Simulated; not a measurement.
# Simulated STM of Ag(110)-(1x2)-As, longbridge site

Wanted: filled- and empty-state images of Ag(110)-(1x2)-As, longbridge site.

Method: plane-wave DFT, PBE, built-in PAW, in the first sound run; inputs show where later runs differ.

Most raw output is cut from this account.

### 1. Starting point

The cell holds 11 atoms: 10 Ag and 1 As. Cell: a = 8.180 Å, b = 2.892 Å, c = 24.535 Å, α = 90.0°, β = 90.0°, γ = 90.0°. Vacuum lies along c.

### 2. Relaxation

The structure is relaxed first, because levels and dipoles at a surface follow the positions of the outer atoms.

input.yaml

```yaml
crystal:
  lattice:
    - [8.18, 0.0, 0.0]
    - [0.0, 2.8920667351, 0.0]
    - [0.0, 0.0, 24.5352356944]
  atoms:
    - { symbol: Ag, position: [0.0, 0.0, 0.3464405277] }
    - { symbol: Ag, position: [0.5, 0.0, 0.3464405277] }
    - { symbol: Ag, position: [0.25, 0.5, 0.405377535] }
    - { symbol: Ag, position: [0.75, 0.5, 0.405377535] }
    - { symbol: Ag, position: [0.0, 0.0, 0.4643145424] }
    - { symbol: Ag, position: [0.5, 0.0, 0.4643145424] }
    - { symbol: Ag, position: [0.25, 0.5, 0.5232515498] }
    - { symbol: Ag, position: [0.75, 0.5, 0.5232515498] }
    - { symbol: Ag, position: [0.0, 0.0, 0.5821885572] }
    - { symbol: Ag, position: [0.5, 0.0, 0.5821885572] }
    - { symbol: As, position: [0.25, 0.0, 0.6535594723] }
kpoints:
  mp_grid: { grid: [4, 10, 1] }
hamiltonian:
  xc: pbe
scf:
  occupations: { method: fermi_dirac, width: 0.1 }
  convergence: { dr2_threshold: 1.0e-08 }
efield:
  axis: 3
  dipole_correction: true
  ramp_position: 0.97
  ramp_width: 0.06
relax:
  f_tol: 0.015
  max_steps: 90
  constraints: [{ sites: [0, 1, 2, 3] }]
output:
  write_potential: true
  write_density: true
  volumetric_format: npy
```

On the command line:

```
> dft run input.yaml --threads 4 --pin off --max-ram 6144MiB --backend cpu --events-out ev --progress --plain --runs-dir out
```

The job ended after 2.6 min (4 threads of Arm Neoverse V2, shared host; peak memory 2.1 GiB; 10 min of CPU time).

Relaxation path:

| step | energy less that of the first step (eV) | largest force component (eV/Å) |
| --- | --- | --- |
| 1 | 0.0000 | 0.7838 |
| 2 | -0.1602 | 0.1579 |
| 3 | -0.1927 | 0.1130 |
| 4 | -0.2064 | 0.0428 |
| 5 | -0.2070 | 0.0174 |
| 6 | -0.2071 | 0.0006 |

The run keeps the 4 symmetry operations that it works with, so distortions that break them were not tested.

The atoms that moved most (Å):

```
atom      dx     dy      dz  length
As11   0.000  0.000  -0.370   0.370
 Ag9  -0.234  0.000   0.153   0.280
Ag10   0.234  0.000   0.153   0.280
 Ag7   0.000  0.000   0.263   0.263
 Ag6  -0.065  0.000   0.065   0.091
 Ag5   0.065  0.000   0.065   0.091
 Ag8   0.000  0.000  -0.014   0.014
```

Final coordinates:

```cif
data_structure
_symmetry_space_group_name_H-M 'P 1'
_symmetry_Int_Tables_number 1
_cell_length_a 8.1800
_cell_length_b 2.8921
_cell_length_c 24.5352
_cell_angle_alpha 90.000
_cell_angle_beta 90.000
_cell_angle_gamma 90.000
_cell_volume 580.43
loop_
_atom_site_label
_atom_site_type_symbol
_atom_site_fract_x
_atom_site_fract_y
_atom_site_fract_z
_atom_site_occupancy
Ag1 Ag 0.00000 0.00000 0.34644 1
Ag2 Ag 0.50000 0.00000 0.34644 1
Ag3 Ag 0.25000 0.50000 0.40538 1
Ag4 Ag 0.75000 0.50000 0.40538 1
Ag5 Ag 0.00789 0.00000 0.46694 1
Ag6 Ag 0.49211 0.00000 0.46694 1
Ag7 Ag 0.25000 0.50000 0.53396 1
Ag8 Ag 0.75000 0.50000 0.52267 1
Ag9 Ag 0.97138 0.00000 0.58843 1
Ag10 Ag 0.52862 0.00000 0.58843 1
As11 As 0.25000 0.00000 0.63847 1
```

Numbers from this step:

* energy at zero smearing: -80759.1181 eV
* work function, upper face: 4.669 eV
* work function, lower face: 4.106 eV
* dipole along the normal: -0.07360 e·Å
* step between the vacuum levels: 0.5629 eV

The relaxation took 6 steps and lowered the energy by 0.21 eV; the largest force on the free atoms ends at 6.4e-4 eV/Å.

The work function of the upper face is 4.67 eV.

### 3. Images and spectra

This step: plane-wave DFT, PBE, built-in PAW; Tersoff-Hamann images.

In the Tersoff-Hamann model the current follows the density of the states between the Fermi level and the bias, at the tip's place. That density is a faint tail, so the mesh is dense, empty bands are added and converged tightly, and narrow windows give the spectrum.

input.yaml

```yaml
crystal:
  lattice:
    - [8.18, 0.0, 0.0]
    - [0.0, 2.8920667351, 0.0]
    - [0.0, 0.0, 24.5352356944]
  atoms:
    - { symbol: Ag, position: [0.0, 0.0, 0.3464405277] }
    - { symbol: Ag, position: [0.5, 0.0, 0.3464405277] }
    - { symbol: Ag, position: [0.25, 0.5, 0.405377535] }
    - { symbol: Ag, position: [0.75, 0.5, 0.405377535] }
    - { symbol: Ag, position: [0.0078942357, 0.0, 0.4669436413] }
    - { symbol: Ag, position: [0.4921057643, 0.0, 0.4669436413] }
    - { symbol: Ag, position: [0.25, 0.5, 0.5339572506] }
    - { symbol: Ag, position: [0.75, 0.5, 0.5226650416] }
    - { symbol: Ag, position: [-0.02862068, 0.0, 0.5884309148] }
    - { symbol: Ag, position: [0.52862068, 0.0, 0.5884309148] }
    - { symbol: As, position: [0.25, 0.0, 0.6384681486] }
kpoints:
  mp_grid: { grid: [8, 20, 1] }
hamiltonian:
  xc: pbe
scf:
  occupations: { method: fermi_dirac, width: 0.05 }
  convergence: { dr2_threshold: 1.0e-09 }
  n_extra_bands: 23
efield:
  axis: 3
  dipole_correction: true
  ramp_position: 0.97
  ramp_width: 0.06
output:
  band_densities:
    - { e_range: [-0.2, 0] }
    - { e_range: [-0.7, 0] }
    - { e_range: [-1.5, 0] }
    - { e_range: [0, 0.2] }
    - { e_range: [0, 0.7] }
    - { e_range: [0, 1.5] }
    - { e_range: [-2.0, -1.8] }
    - { e_range: [-1.8, -1.6] }
    - { e_range: [-1.6, -1.4] }
    - { e_range: [-1.4, -1.2] }
    - { e_range: [-1.2, -1.0] }
    - { e_range: [-1.0, -0.8] }
    - { e_range: [-0.8, -0.6] }
    - { e_range: [-0.6, -0.4] }
    - { e_range: [-0.4, -0.2] }
    - { e_range: [0.2, 0.4] }
    - { e_range: [0.4, 0.6] }
    - { e_range: [0.6, 0.8] }
    - { e_range: [0.8, 1.0] }
    - { e_range: [1.0, 1.2] }
    - { e_range: [1.2, 1.4] }
    - { e_range: [1.4, 1.6] }
    - { e_range: [1.6, 1.8] }
    - { e_range: [1.8, 2.0] }
  band_residual_tolerance: 0.0001
  dos: { projected: true, e_range: [-5, 4] }
  write_potential: true
  write_density: true
  volumetric_format: npy
```

It took 2.4 min on 4 threads; peak memory 4.3 GiB; 9.6 min of CPU time.

This step gave:

| Property | Result |
| --- | --- |
| energy at zero smearing | -80759.1221 eV |
| work function, lower face | 4.127 eV |
| dipole along the normal | -0.07090 e·Å |
| decay constant at -0.2 V | 1.231 Å⁻¹ |
| decay constant at -0.7 V | 1.281 Å⁻¹ |
| decay constant at -1.5 V | 1.299 Å⁻¹ |
| decay constant at +0.2 V | 1.279 Å⁻¹ |
| decay constant at +0.7 V | 1.194 Å⁻¹ |
| decay constant at +1.5 V | 1.107 Å⁻¹ |
| step between the vacuum levels | 0.5423 eV |

Tip height over the top atom over a1 and a2. Constant current at the density 1.732e-06 e/Å^3, sample bias +0.2 V.

Ten even steps from '0' (2.83 Å) to '9' (4.37 Å):
```
678899999999887654321000012345
678899999999887654321000012345
678899999999887654321000012345
678899999999887654321000012345
678899999999887654321000012345
678899999999887654321000012345
678899999999887654321000012345
677899999999877654321000012345
677889999998877654310000001345
677889999998877654310000001345
677889999998877654310000001345
677899999999877654321000012345
678899999999887654321000012345
678899999999887654321000012345
678899999999887654321000012345
678899999999887654321000012345
678899999999887654321000012345
678899999999887654321000012345
678899999999887654321000012345
678899999999887654321000012345
```
Columns: a1 from 0 to 0.967; rows upwards: a2 from 0 to 0.95.

Tip height over the top atom over a1 and a2. Constant current at the density 1.946e-05 e/Å^3, sample bias +1.5 V.

Ten even steps from '_' (3.47 Å) to '@' (4.36 Å):
```
==++**##%%@@@@@@@@@@@@%%##**++==--::..________________..::--
==++**##%%@@@@@@@@@@@@%%##**++==--::..________________..::--
==++**##%%@@@@@@@@@@@@%%##**++==--::..________________..::--
==++**##%%@@@@@@@@@@@@%%##**++==--::..________________..::--
==++**##%%@@@@@@@@@@@@%%##**++==--::..________________..::--
==++**##%%%%@@@@@@@@%%%%##**++==--::..________________..::--
==++**##%%%%@@@@@@@@%%%%##**++==--::..________________..::--
==++**##%%%%@@@@@@@@%%%%##**++==::....________________....::
==++**##%%%%@@@@@@@@%%%%##**++==::....________________....::
==++**##%%%%@@@@@@@@%%%%##**++==::....________________....::
==++**##%%%%@@@@@@@@%%%%##**++==::....________________....::
==++**##%%%%@@@@@@@@%%%%##**++==::....________________....::
==++**##%%%%@@@@@@@@%%%%##**++==--::..________________..::--
==++**##%%%%@@@@@@@@%%%%##**++==--::..________________..::--
==++**##%%@@@@@@@@@@@@%%##**++==--::..________________..::--
==++**##%%@@@@@@@@@@@@%%##**++==--::..________________..::--
==++**##%%@@@@@@@@@@@@%%##**++==--::..________________..::--
==++**##%%@@@@@@@@@@@@%%##**++==--::..________________..::--
==++**##%%@@@@@@@@@@@@%%##**++==--::..________________..::--
==++####%%@@@@@@@@@@@@%%####++==--::..________________..::--
```
Columns: a1 from 0 to 0.967; rows upwards: a2 from 0 to 0.95.

Tip height over the top atom over a1 and a2. Constant current at the density 3.900e-05 e/Å^3, sample bias -0.2 V.

Values in Å, 12 rows by 16 columns, each cell a mean:
```
2.46 2.67 2.82 2.90 2.92 2.87 2.76 2.58 2.32 2.04 1.80 1.65 1.61 1.70 1.90 2.17
2.43 2.65 2.80 2.88 2.90 2.85 2.74 2.56 2.29 2.01 1.77 1.63 1.60 1.68 1.87 2.14
2.38 2.61 2.77 2.86 2.87 2.83 2.71 2.52 2.25 1.96 1.74 1.60 1.57 1.65 1.83 2.09
2.32 2.56 2.73 2.82 2.84 2.79 2.66 2.46 2.18 1.90 1.69 1.57 1.54 1.61 1.77 2.02
2.26 2.52 2.69 2.79 2.81 2.76 2.62 2.41 2.12 1.85 1.65 1.54 1.52 1.58 1.73 1.97
2.23 2.49 2.68 2.78 2.80 2.74 2.60 2.38 2.09 1.82 1.63 1.53 1.51 1.57 1.70 1.93
2.25 2.50 2.68 2.78 2.81 2.75 2.61 2.39 2.10 1.83 1.64 1.54 1.51 1.57 1.72 1.95
2.30 2.54 2.71 2.81 2.83 2.77 2.65 2.44 2.15 1.88 1.67 1.56 1.53 1.60 1.76 2.00
2.36 2.59 2.75 2.84 2.86 2.81 2.69 2.49 2.22 1.94 1.72 1.59 1.56 1.64 1.81 2.06
2.41 2.64 2.79 2.87 2.89 2.84 2.73 2.54 2.28 1.99 1.76 1.62 1.59 1.67 1.86 2.12
2.45 2.67 2.82 2.90 2.91 2.87 2.76 2.57 2.31 2.03 1.79 1.64 1.61 1.70 1.89 2.16
2.46 2.68 2.83 2.91 2.92 2.88 2.77 2.59 2.33 2.05 1.80 1.65 1.62 1.71 1.91 2.18
```
Columns: a1 from 0 to 0.967; rows upwards: a2 from 0 to 0.95.

Tip height over the top atom over a1 and a2. Constant current at the density 4.109e-06 e/Å^3, sample bias -0.7 V.

Ten even steps from '0' (3.10 Å) to '9' (4.36 Å):
```
678899999999887654321000012345
678899999999887654321000012345
678899999999887654321000012345
677899999999877654321000012345
677889999998877654321000012345
667889999998876654211000011245
567889999998876543211000011234
567888999988876543210000001234
567888999988876543210000001234
567888999988876543210000001234
567888999988876543210000001234
567888999988876543210000001234
567889999998876543211000011234
667889999998876654211000011245
677889999998877654321000012345
677899999999877654321000012345
678899999999887654321000012345
678899999999887654321000012345
678899999999887654321000012345
678899999999887654321000012345
```
Columns: a1 from 0 to 0.967; rows upwards: a2 from 0 to 0.95.

Density over a1 and a2. Constant height 4 Å over the top atom, sample bias -0.2 V.

Ten even steps from '0' (0.18 × 1e-6 e/Å³) to '9' (2.32 × 1e-6 e/Å³):
```
345678999987654321100000000112
345678999987654321100000000112
345678999987654321100000000112
345678999987654321000000000012
345678999987654321000000000012
234678899887643221000000000012
234577899877543221000000000012
234567888876543221000000000012
234567888876543211000000000011
234567888876543211000000000011
234567888876543211000000000011
234567888876543221000000000012
234577899877543221000000000012
234678899887643221000000000012
345678999987654321000000000012
345678999987654321000000000012
345678999987654321100000000112
345678999987654321100000000112
345678999987654321100000000112
345678999987654321100000000112
```
Columns: a1 from 0 to 0.967; rows upwards: a2 from 0 to 0.95.

Table of local density of states 4 A over the top atom by energy, zero at the Fermi level; values in e/(Å³ eV):

| energy (eV) | mean over the cell | over As (atom 11) | over Ag (atom 9) |
| --- | --- | --- | --- |
| -1.90 | 3.1e-6 | 7.7e-6 | 2.3e-6 |
| -1.70 | 2.7e-6 | 7.9e-6 | 1.6e-6 |
| -1.50 | 6.8e-6 | 1.9e-5 | 4.1e-6 |
| -1.30 | 4.5e-6 | 1.2e-5 | 3.2e-6 |
| -1.10 | 8.7e-6 | 2.3e-5 | 6.2e-6 |
| -0.90 | 3.7e-6 | 7.6e-6 | 3.2e-6 |
| -0.70 | 6.9e-6 | 1.9e-5 | 5.2e-6 |
| -0.50 | 4.5e-6 | 1.1e-5 | 4.0e-6 |
| -0.30 | 7.3e-6 | 2.2e-5 | 5.9e-6 |
| -0.10 | 5.0e-6 | 1.2e-5 | 4.4e-6 |
| 0.10 | 8.7e-6 | 2.4e-5 | 6.5e-6 |
| 0.30 | 6.3e-6 | 1.5e-5 | 6.1e-6 |
| 0.50 | 6.5e-6 | 1.3e-5 | 6.1e-6 |
| 0.70 | 1.5e-5 | 4.4e-5 | 1.0e-5 |
| 0.90 | 1.8e-5 | 4.5e-5 | 1.3e-5 |
| 1.10 | 1.1e-5 | 2.9e-5 | 7.4e-6 |
| 1.30 | 1.9e-5 | 3.9e-5 | 1.6e-5 |
| 1.50 | 2.0e-5 | 3.7e-5 | 1.8e-5 |
| 1.70 | 1.7e-5 | 3.8e-5 | 1.5e-5 |
| 1.90 | 2.3e-5 | 4.5e-5 | 2.4e-5 |

States from -0.2 to 0 eV. The planar mean of the window's density by height over the top atom:

```
height over the top atom (Å)  planar mean of the window's density (e/Å³)
                        1.50                                      4.1e-4
                        1.75                                      2.3e-4
                        2.00                                      1.3e-4
                        2.25                                      7.1e-5
                        2.50                                      3.9e-5
                        2.75                                      2.1e-5
                        3.00                                      1.2e-5
                        3.25                                      6.3e-6
                        3.50                                      3.4e-6
                        3.75                                      1.9e-6
                        4.00                                      1.0e-6
                        4.25                                      5.4e-7
                        4.50                                      2.9e-7
                        4.75                                      1.6e-7
                        5.00                                      8.5e-8
                        5.25                                      4.6e-8
                        5.50                                      2.5e-8
                        5.75                                      1.3e-8
                        6.00                                      7.2e-9
                        6.25                                      3.9e-9
                        6.50                                      2.1e-9
                        6.75                                      1.2e-9
                        7.00                                     6.5e-10
```

Projected DOS per atom over height of the atomic layer and energy from the Fermi level. Layers: Ag2 Ag2 Ag2 Ag2 Ag2 As from below.

Ten even steps from '0' (0.06 states/eV) to '9' (4.99 states/eV), each cell a mean:
```
000000
000000
000000
000000
000000
000000
000001
000000
000000
000002
000001
000002
000001
000001
000001
000001
222110
986650
856680
946480
767681
684660
```
Columns: height of the atomic layer (Å) from 8.5 to 15.7 (not evenly spaced); rows upwards: energy from the Fermi level (eV) from -4.97 to 3.92.

Band density in the ca plane at fractional y = 0.000, with atoms of Ag and As within 0.2 Å of it.

Values in units of 1e-2 Å⁻³, 12 rows by 16 columns, each cell a mean:
```
0.2 0.5 0.2 0.1 0.5 0.2 0.2 1.4 0.2 0.1 0.0 0.0 0.0 0.0 0.0 0.0
0.2 0.3 0.2 0.1 0.2 0.1 0.2 0.5 0.2 0.0 0.0 0.0 0.0 0.0 0.0 0.0
0.1 0.2 0.2 0.2 0.2 0.1 0.1 0.2 0.1 0.0 0.0 0.0 0.0 0.0 0.0 0.0
0.1 0.2 0.2 0.2 0.2 0.1 0.2 0.3 0.1 0.0 0.0 0.0 0.0 0.0 0.0 0.0
0.2 0.3 0.2 0.1 0.2 0.2 0.3 0.7 0.2 0.1 0.0 0.0 0.0 0.0 0.0 0.0
0.2 0.6 0.2 0.1 0.7 0.2 0.2 1.6 0.3 0.1 0.0 0.0 0.0 0.0 0.0 0.0
0.2 0.4 0.1 0.1 0.6 0.2 0.1 0.7 0.4 0.3 0.0 0.0 0.0 0.0 0.0 0.0
0.1 0.2 0.2 0.1 0.1 0.1 0.1 0.3 1.4 0.9 0.1 0.0 0.0 0.0 0.0 0.0
0.1 0.2 0.2 0.1 0.1 0.1 0.1 0.5 0.6 0.7 0.1 0.0 0.0 0.0 0.0 0.0
0.1 0.2 0.2 0.1 0.1 0.1 0.1 0.5 1.0 0.8 0.1 0.0 0.0 0.0 0.0 0.0
0.1 0.2 0.1 0.1 0.2 0.1 0.1 0.2 1.1 0.7 0.1 0.0 0.0 0.0 0.0 0.0
0.2 0.6 0.2 0.1 0.8 0.2 0.1 1.2 0.4 0.2 0.0 0.0 0.0 0.0 0.0 0.0
```
Columns run along c (16.0 Å, from fractional 0.29 to 0.94 of the cell), rows up along a (8.2 Å). Atoms in or near the plane, at fractional coordinates: Ag at (0.35, 0.00), Ag at (0.35, 0.50), Ag at (0.47, 0.01), Ag at (0.47, 0.49), Ag at (0.59, 0.97), Ag at (0.59, 0.53), As at (0.64, 0.25).

Band density in the ca plane at fractional y = 0.000, with atoms of Ag and As within 0.2 Å of it.

Ten even steps from '0' (-1.72 × 1e-2 Å⁻³) to '9' (9.03 × 1e-2 Å⁻³), each cell a mean:
```
22235322122454322224973221111111111111111111
22222222222222222224642221111111111111111111
12222222222222222223332211111111111111111111
11222222222222222222222211111111111111111111
11222222222222222222222111111111111111111111
11222222222222222222222111111111111111111111
11222222222222222222222211111111111111111111
12222222222222222223322211111111111111111111
12222222222222222224532221111111111111111111
22223322122333222225852221111111111111111111
22236422122475322224993222111111111111111111
22235322122465222222672222211111111111111111
22222222122233222212222333221111111111111111
12222222222222222222234555422111111111111111
11222222222222222222346667532111111111111111
11122222222222222222356215742211111111111111
11122222222222222222465104742211111111111111
11222222222222222222356446642111111111111111
12222222222222222222235666432111111111111111
12222222222222222222223444321111111111111111
22223322122344222212342222221111111111111111
22236422122475322223893222111111111111111111
```
Columns run along c (16.0 Å, from fractional 0.29 to 0.94 of the cell), rows up along a (8.2 Å). Atoms in or near the plane, at fractional coordinates: Ag at (0.35, 0.00), Ag at (0.35, 0.50), Ag at (0.47, 0.01), Ag at (0.47, 0.49), Ag at (0.59, 0.97), Ag at (0.59, 0.53), As at (0.64, 0.25).

(Continued in part 2 of 2.)

[Logs are printed without paths, hosts, clocks, repeated set-up lines and the standing remarks that a program may print on its own settings, such as how far it seeks lower states.]

[Hosts, paths, dates, database ids (printed as entryN), source tags and the programs' standing remarks are cut or masked in the printed files.]
